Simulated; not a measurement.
# What goes wrong in a band-gap calculation: MoS2 (2H monolayer)

A sound PBE run on MoS2 (2H monolayer) is set beside faulty ones.

Program: an electronic-structure code. Level of theory: DFT, PBE, plane waves, PAW. Results are calculated unless marked as measured.

**1. The structure**

The cell holds 3 atoms: 1 Mo and 2 S. Cell: a = 3.185 Å, b = 3.185 Å, c = 30.573 Å, α = 90.0°, β = 90.0°, γ = 120.0°. Vacuum lies along c.

The structure was relaxed with PBE. The runs that relaxed it are not among those shown. The default PAW set here is soft_2. Its files were made with PBE. The Coulomb interaction is cut off across the vacuum.

**2. The sound run: PBE bands**

Levels along a band path, at the cheap level, show where the edges lie and whether the meshes to come will hold them.

Contents of input.yaml:

```yaml
crystal:
  lattice:
    - [3.1851853688, 0.0, 0.0]
    - [-1.5925926844, 2.7584514451, 0.0]
    - [0.0, 0.0, 30.5725179208]
  atoms:
    - { symbol: Mo, position: [0.3333333333, 0.6666666667, 0.2943820337] }
    - { symbol: S, position: [0.6666666667, 0.3333333333, 0.3454928688] }
    - { symbol: S, position: [0.6666666667, 0.3333333333, 0.2432711985] }
  periodic: [true, true, false]
kpoints:
  mp_grid: { grid: [12, 12, 1] }
  band_path:
    path:
      - [0, 0, 0]
      - [0.5, 0, 0]
      - [0.3333333333333, 0.3333333333333, 0]
      - [0, 0, 0]
    npoints: 10
hamiltonian:
  xc: pbe
scf:
  occupations: { method: fermi_dirac, width: 0.02 }
  n_extra_bands: 5
output:
  eigenvalues: true
  forces: true
  stress: true
  write_density: true
  write_potential: true
  elf: true
  volumetric_format: npy
```

Command:

```sh
> dft run input.yaml --threads 2 --pin off --max-ram 92160MiB --backend cuda --events-out ev --progress --plain --runs-dir out --devices 1 --max-vram 13GiB  # rebuilt from the run's record
```

Numbers of over 12 decimals in the logs are rounded to 6 here.

The program printed:

```text
scf.n_extra_bands = 5 over 13 filled bands (N_el = 26.0): the run solves 18 bands
GPUs: using 1 of 1 available (devices: 1).
Engine: dft, x86_64-unknown-linux-gnu
Pseudopotentials: kind: paw
Pseudopotential: Mo, paw, valence charge 14, recommended cutoff 420 eV (normal), Mo.paw
Pseudopotential: S, paw, valence charge 6, recommended cutoff 420 eV (normal), S.paw
Functional definition: PBE
  parameter kappa = 0.804
  parameter beta = 0.066725
  exchange = pbe_x(kappa = kappa, mu = beta*pi^2/3)
  correlation = pbe_c(beta = beta)
device memory: the entry about to start is reckoned to put 1.9 GiB on a device that reports 73.7 GiB free (of which the cap on the GPU budget leaves the run 13.0 GiB)
GPU FFT provider: cuFFT
GPU libraries: cuBLAS 13.8.2, cuFFT 12.4.0, cuSOLVER 12.3.4
Crystal: 3 atoms, lattice volume = 268.616 Å³
Basis set: ecut = 420 eV, 5275 PW (Γ), exchange–correlation on 48×48×432 points (8 copies of the dense FFT grid, shifted against one another)
Bands: 18, of which v1, the nominal top of the filled ones, is band 13 counted from 1 (12 counted from 0)
Symmetry: 12 space group operations
Space group: P-6m2 (ITA 187), of the structure as read, at distance tolerance 6.5e-5 Å
k-points: 19 of 144 (time reversal used)
Non-local potential: Mo, projectors of the file, l = 0: 3, l = 1: 2, l = 2: 2, l = 3: 1
Non-local potential: S, projectors of the file, l = 0: 2, l = 1: 2, l = 2: 2
PAW form: soft (Blöchl's): semilocal exchange-correlation on the pseudo side does not see the compensation charge
PAW one-centre angular grid: Mo, 590 points (default); XC on 64 Gauss nodes
PAW one-centre angular grid: S, 110 points (default); XC on 64 Gauss nodes
Initial density: superposition of atomic densities (neutral atoms: chi_scale 0, normalization atom), corrected by the library's trained network
Initial wavefunctions: pseudopotential atomic-orbital guess
GPU buffer pool allocated for 124416 grid points (all kernels)
GPU transforms: local potential and band sums: pruned to the plane-wave sphere, on 24×24×216
Functional: x = pbe(κ = 0.804, μ = 0.219515), c = pbe(β = 0.066725)
SCF iter   1: F=—  HF=-6762.806294 eV  |F-HF|=—  |Δ(HF+E_count)|=         —  Δρ=2.40e-3  dr2=4.76e-3  ethr=1.77e-3  ⟨swp⟩=17.1  Hψ=3619  notcnv=0
preconditioner: auto → none  [insulator: Δε(μ)=1.645 eV  Ē_g=8.760 eV  σ=0.020 eV  W_gap=1.00  n_scr=16 (ndim 8)  ℏωp=9.6 eV  f_vac=0.770  D(μ)=0.00/eV (n_scr^D=0)  ε∞_Penn≈2.2]
SCF iter   2: F=—  HF=-6762.813911 eV  |F-HF|=—  |Δ(HF+E_count)|=   7.62e-3  Δρ=1.49e-3  dr2=6.57e-3  ethr=1.83e-5  ⟨swp⟩=3.9  Hψ=1148  notcnv=0  defer=19
SCF iter   3: F=—  HF=-6762.815980 eV  |F-HF|=—  |Δ(HF+E_count)|=   2.07e-3  Δρ=1.33e-3  dr2=9.77e-3  ethr=1.83e-5  ⟨swp⟩=3.5  Hψ=768  notcnv=0  defer=19
SCF iter   4: F=—  HF=-6762.815387 eV  |F-HF|=—  |Δ(HF+E_count)|=   5.93e-4  Δρ=5.71e-4  dr2=2.21e-4  ethr=1.83e-5  ⟨swp⟩=2.3  Hψ=521  notcnv=0  defer=19
SCF iter   5: F=—  HF=-6762.815997 eV  |F-HF|=—  |Δ(HF+E_count)|=   6.10e-4  Δρ=7.19e-5  dr2=4.08e-5  ethr=8.49e-7  ⟨swp⟩=3.3  Hψ=738  notcnv=0  defer=19
SCF iter   6: F=—  HF=-6762.816013 eV  |F-HF|=—  |Δ(HF+E_count)|=   1.51e-5  Δρ=1.33e-5  dr2=2.03e-7  ethr=1.57e-7  ⟨swp⟩=2.4  Hψ=524  notcnv=0  defer=19
SCF iter   7: F=-6762.816013 eV  HF=-6762.816013 eV  |F-HF|=9.05e-8  |Δ(HF+E_count)|=   5.80e-7  Δρ=2.13e-6  dr2=1.04e-8  ethr=3.85e-10  ⟨swp⟩=26.4  Hψ=4182  notcnv=0
SCF 1 converged in 7 iterations: F = -6762.816013 eV  dr2 = 1.04e-8
[...]
device memory: the entry about to start is reckoned to put 1.6 GiB on a device that reports 73.8 GiB free (of which the cap on the GPU budget leaves the run 13.0 GiB)
NSCF: frozen V_eff on 31 k-points, pencils in batches of 32, up to order 80
WARN: The input density's exchange-correlation potential varies sharply where the density is thin. Do not read a vacuum level from v_tot or v_xc, or from such a field of the output density. On a cell that repeats whose density bears no net charge and no dipole along the vacuum's axis use v_es (v_loc + v_h of the components); under efield.dipole_correction with no amplitude use v_es + v_field, which holds any external [...]
SCF converged after 7 iterations
Free energy (F): -6762.816013 eV
Harris-Foulkes:  -6762.816013 eV  (|F-HF|=9.05e-8)
Internal energy: -6762.816013 eV  (E = F + TS)
E sigma→0 (E₀):  -6762.816013 eV
Fermi energy:    -5.112619 eV
--- Per-component energies (eV) ---
  E_band       = -576.063593
  E_kinetic    = 654.875631
  E_local      = -45059.215157  (includes V_loc(G=0)·N_el)
  E_nonlocal   = 199.060486
  E_hartree    = 22093.410176
  E_xc         = -378.027346
  E_vxc        = -404.333678  (∫ρ·V_xc dr)
  E_paw        = -4401.469586  (= ΣΔE_a)
  E_vpaw       = -153.266466  (= ΣTr[D̂ρ^β])
  E_aug_tail   = 0.000043  (compensation charges beyond the density's cutoff)
  E_ewald      = 20128.549740
  E_smearing   = -0.000000  (= −TS)
  E_closure    = 0.000000  (closes the sum)
  Σ components = -6762.816013   (vs F -6762.816013, Δ=0.00e0)
--- Forces (eV/Å), atoms counted from 1 ---
  atom   1  Mo    -0.00000000     0.00000000    -0.00000000
  atom   2  S     -0.00000000     0.00000000    -0.00126858
  atom   3  S     -0.00000000     0.00000000     0.00126858
  max |Σ_I F_I| component: 7.86e-17 eV/Å
--- 2D stress c σ (N/m, compression-positive) ---
       -0.029535      -0.000000      -0.000000
       -0.000000      -0.029535       0.000000
        0.000000       0.000000       0.000000
  P = ½ c Tr σ = -0.0295 N/m
--- Band table (eV; the first three rows and the last of 19) ---
  k-point 0: bands = [... 9 lower, -7.7047, -7.4464, -7.4464, -5.9395, -3.1885, -3.1885, -2.9406, -2.9406, ... 1 higher]
  k-point 1: bands = [... 9 lower, -8.1981, -7.6086, -7.1090, -5.9917, -3.3216, -3.2158, -3.0557, -3.0099, ... 1 higher]
  k-point 2: bands = [... 9 lower, -8.1462, -7.9911, -7.0160, -6.2262, -3.6446, -3.3750, -3.3238, -2.6002, ... 1 higher]
  k-point 18: bands = [... 9 lower, -9.4828, -8.8017, -8.0807, -5.9606, -4.2871, -2.8796, -2.4150, -1.1001, ... 1 higher]
```

The job ended after 8.1 s (1 × NVIDIA H100 80GB HBM3 (shared by 6 runs) with 2 threads of AMD EPYC 7R13 (Zen 3), shared host; peak memory 1 GiB).

The column dr2 measures how far the density is from self-consistency, as an energy; F and HF (Harris–Foulkes) agree once it is small.

This step gave:

```yaml
filled_bands: 13
gap: 1.652 eV
valence_top_at: Γ
conduction_bottom_at: K
least_direct_gap: 1.673 eV
```

The gap is indirect, with the least direct gap 0.02 eV higher.

**3. Faulty input 1**

input.yaml, the sections that differ from step 2:

```yaml
kpoints:
  mp_grid: { grid: [3, 3, 1] }
output:
  eigenvalues: true
  forces: true
  stress: true
# crystal, hamiltonian, scf: as in step 2
```

The program printed:

```text
[...]
GPUs: using 1 of 1 available (devices: 1).
[...]
GPU FFT provider: cuFFT
GPU libraries: cuBLAS 13.8.2, cuFFT 12.4.0, cuSOLVER 12.3.4
Crystal: 3 atoms, lattice volume = 268.616 Å³
Basis set: ecut = 420 eV, 5275 PW (Γ), exchange–correlation on 48×48×432 points (8 copies of the dense FFT grid, shifted against one another)
Bands: 18, of which v1, the nominal top of the filled ones, is band 13 counted from 1 (12 counted from 0)
Symmetry: 12 space group operations
[...]
k-points: 3 of 9 (time reversal used)
[...]
GPU buffer pool allocated for 124416 grid points (all kernels)
[...]
SCF iter   1: F=—  HF=-6762.849395 eV  |F-HF|=—  |Δ(HF+E_count)|=         —  Δρ=4.08e-3  dr2=5.94e-2  ethr=1.77e-3  ⟨swp⟩=17.0  Hψ=585  notcnv=0
[...]
SCF iter   7: F=-6762.850499 eV  HF=-6762.850499 eV  |F-HF|=5.89e-8  |Δ(HF+E_count)|=   4.78e-7  Δρ=3.40e-6  dr2=1.56e-8  ethr=3.85e-10  ⟨swp⟩=17.7  Hψ=403  notcnv=0
SCF 1 converged in 7 iterations: F = -6762.850499 eV  dr2 = 1.56e-8
[...]
SCF converged after 7 iterations
Free energy (F): -6762.850499 eV
[...]
Internal energy: -6762.850499 eV  (E = F + TS)
E sigma→0 (E₀):  -6762.850499 eV
Fermi energy:    -5.075874 eV
[...]
--- Forces (eV/Å), atoms counted from 1 ---
  atom   1  Mo    -0.00000000     0.00000000    -0.00000000
  atom   2  S     -0.00000000     0.00000000    -0.15789243
  atom   3  S     -0.00000000     0.00000000     0.15789243
  max |Σ_I F_I| component: 1.16e-16 eV/Å
--- 2D stress c σ (N/m, compression-positive) ---
        0.093644      -0.000000       0.000000
       -0.000000       0.093644       0.000000
        0.000000       0.000000       0.000000
  P = ½ c Tr σ = 0.0936 N/m
--- Band table (eV) ---
  k-point 0: bands = [... 9 lower, -7.7391, -7.4485, -7.4485, -5.9468, -3.1983, -3.1983, -2.9433, -2.9433, ... 1 higher]
  k-point 1: bands = [... 9 lower, -8.7882, -7.5890, -7.3117, -6.8783, -3.6808, -3.5880, -2.5563, -1.8710, ... 1 higher]
  k-point 2: bands = [... 9 lower, -9.4883, -8.8502, -8.1053, -5.8958, -4.2568, -2.8823, -2.3515, -1.0771, ... 1 higher]
```

Run time: 9.8 s. Hardware: 1 × NVIDIA H100 80GB HBM3 (shared by 6 runs) with 2 threads; peak memory 0.93 GiB; 2.6 s of CPU time.

It printed:

| Quantity | Value |
| --- | --- |
| Fermi energy | -5.076 eV |
| gap | 1.639 eV |
| least direct gap | 1.639 eV |

What is the fault?

The run ended normally, though the input holds a fault or crude settings.

The fault: gap read off a coarse mesh, no band path. The gap is then the least over a few points, which may miss the edges; the density is rough too. The gap by band count reads 1.64 eV against 1.65 eV.

**4. Faulty input 2**

Edit input.yaml of step 3 so:

```diff
@@ -11,3 +11,6 @@
 kpoints:
-  mp_grid: { grid: [3, 3, 1] }
+  mp_grid: { grid: [12, 12, 1] }
+  band_path:
+    path: [[0.0, 0.0, 0.0], [0.5, 0.0, 0.0], [0.3333333333, 0.3333333333, 0.0]]
+    npoints: 1
 hamiltonian:
@@ -17,2 +20,3 @@
   n_extra_bands: 5
+  max_iter: 60
 output:
@@ -21 +25,3 @@
   stress: true
+basis:
+  ecutwfc: 60
```

The program printed:

```text
Warning: basis.ecutwfc = 60 eV is below the records' recommended 420 eV, and the density's cutoff is lower with it unless basis.ecutrho_ratio is high enough to keep the records' density cutoff: compare with a run at a higher cutoff
[...]
GPUs: using 1 of 1 available (devices: 1).
[...]
GPU FFT provider: cuFFT
GPU libraries: cuBLAS 13.8.2, cuFFT 12.4.0, cuSOLVER 12.3.4
Crystal: 3 atoms, lattice volume = 268.616 Å³
Basis set: ecut = 60 eV, 255 PW (Γ), exchange–correlation on 18×18×160 points (8 copies of the dense FFT grid, shifted against one another)
Bands: 18, of which v1, the nominal top of the filled ones, is band 13 counted from 1 (12 counted from 0)
Symmetry: 12 space group operations
[...]
k-points: 19 of 144 (time reversal used)
[...]
GPU buffer pool allocated for 6480 grid points (all kernels)
GPU transforms: local potential and band sums: the whole-box path, slower on large boxes, on 9×9×80 (no pruned transform is built for box sides of 9 points)
[...]
SCF iter   1: F=—  HF=-6593.910961 eV  |F-HF|=—  |Δ(HF+E_count)|=         —  Δρ=2.19e-1  dr2=1.78e2  ethr=1.77e-3  ⟨swp⟩=12.6  Hψ=3012  notcnv=0
[...]
SCF iter  11: F=-6487.863485 eV  HF=-6487.863485 eV  |F-HF|=1.88e-8  |Δ(HF+E_count)|=   5.50e-7  Δρ=1.56e-6  dr2=2.11e-8  ethr=3.85e-10  ⟨swp⟩=12.4  Hψ=3891  notcnv=0
SCF 1 converged in 11 iterations: F = -6487.863485 eV  dr2 = 2.11e-8
[...]
NSCF: frozen V_eff on 3 k-points
SCF converged after 11 iterations
Free energy (F): -6487.863485 eV
[...]
Internal energy: -6487.863020 eV  (E = F + TS)
E sigma→0 (E₀):  -6487.863252 eV
Entropy (-TS):   -0.000464 eV (-0.155 meV/atom)
Fermi energy:    -9.243588 eV
[...]
--- Forces (eV/Å), atoms counted from 1 ---
  atom   1  Mo     0.00000000    -0.00000000    -0.00000000
  atom   2  S      0.00000000     0.00000000   -10.07719820
  atom   3  S     -0.00000000     0.00000000    10.07719820
  max |Σ_I F_I| component: 1.30e-16 eV/Å
--- 2D stress c σ (N/m, compression-positive) ---
      -58.286557      -0.000000      -0.000000
       -0.000000     -58.286557       0.000000
        0.000000       0.000000       0.000000
  P = ½ c Tr σ = -58.2866 N/m
--- Band table (eV; the first three rows and the last of 19) ---
  k-point 0: bands = [... 9 lower, -11.6249, -11.6249, -11.5459, -9.1959, -5.4553, -4.7569, -4.7569, -4.6440, ... 1 higher]
  k-point 1: bands = [... 9 lower, -11.9900, -11.9384, -11.0198, -9.4514, -5.8562, -5.3363, -4.8845, -4.7605, ... 1 higher]
  k-point 2: bands = [... 9 lower, -12.3812, -11.7386, -10.8180, -9.5634, -6.4431, -5.8522, -5.2982, -4.3859, ... 1 higher]
  k-point 18: bands = [... 9 lower, -13.6696, -12.9963, -12.0319, -11.1030, -9.2402, -6.5902, -6.1338, -3.4282, ... 1 higher]
```

Elapsed: 7 s, on 1 × NVIDIA H100 80GB HBM3 (shared by 6 runs) with 2 threads; peak memory 0.91 GiB; 2.6 s of CPU time.

It printed:

```
Fermi energy     : -9.244 eV
gap              : -0.04433 eV
least direct gap : 1.863 eV
```

What is wrong here?

The run ended normally, though the input holds a fault or crude settings.

The fault: cutoff far too low. The basis can't hold the pseudo-orbitals, so levels and energy are far off. The gap by band count reads -0.04 eV (the bands overlap) against 1.65 eV.

(Continued in part 2 of 2.)

[Paths, hosts, dates, memory and timing lines, banners, echoed tables and standing remarks are left out of the program output.]

[Logs are printed without paths, hosts, clocks, repeated set-up lines and the standing remarks that a program may print on its own settings, such as how far it seeks lower states.]

[Runs of the session that timed out or met a known fault of the program may be left out.]

[Cells called generated may have been cut or substituted from an entry of the Crystallography Open Database or the Materials Project.]

[Hosts, paths, dates, database ids (printed as entryN), source tags and the programs' standing remarks are cut or masked in the printed files.]
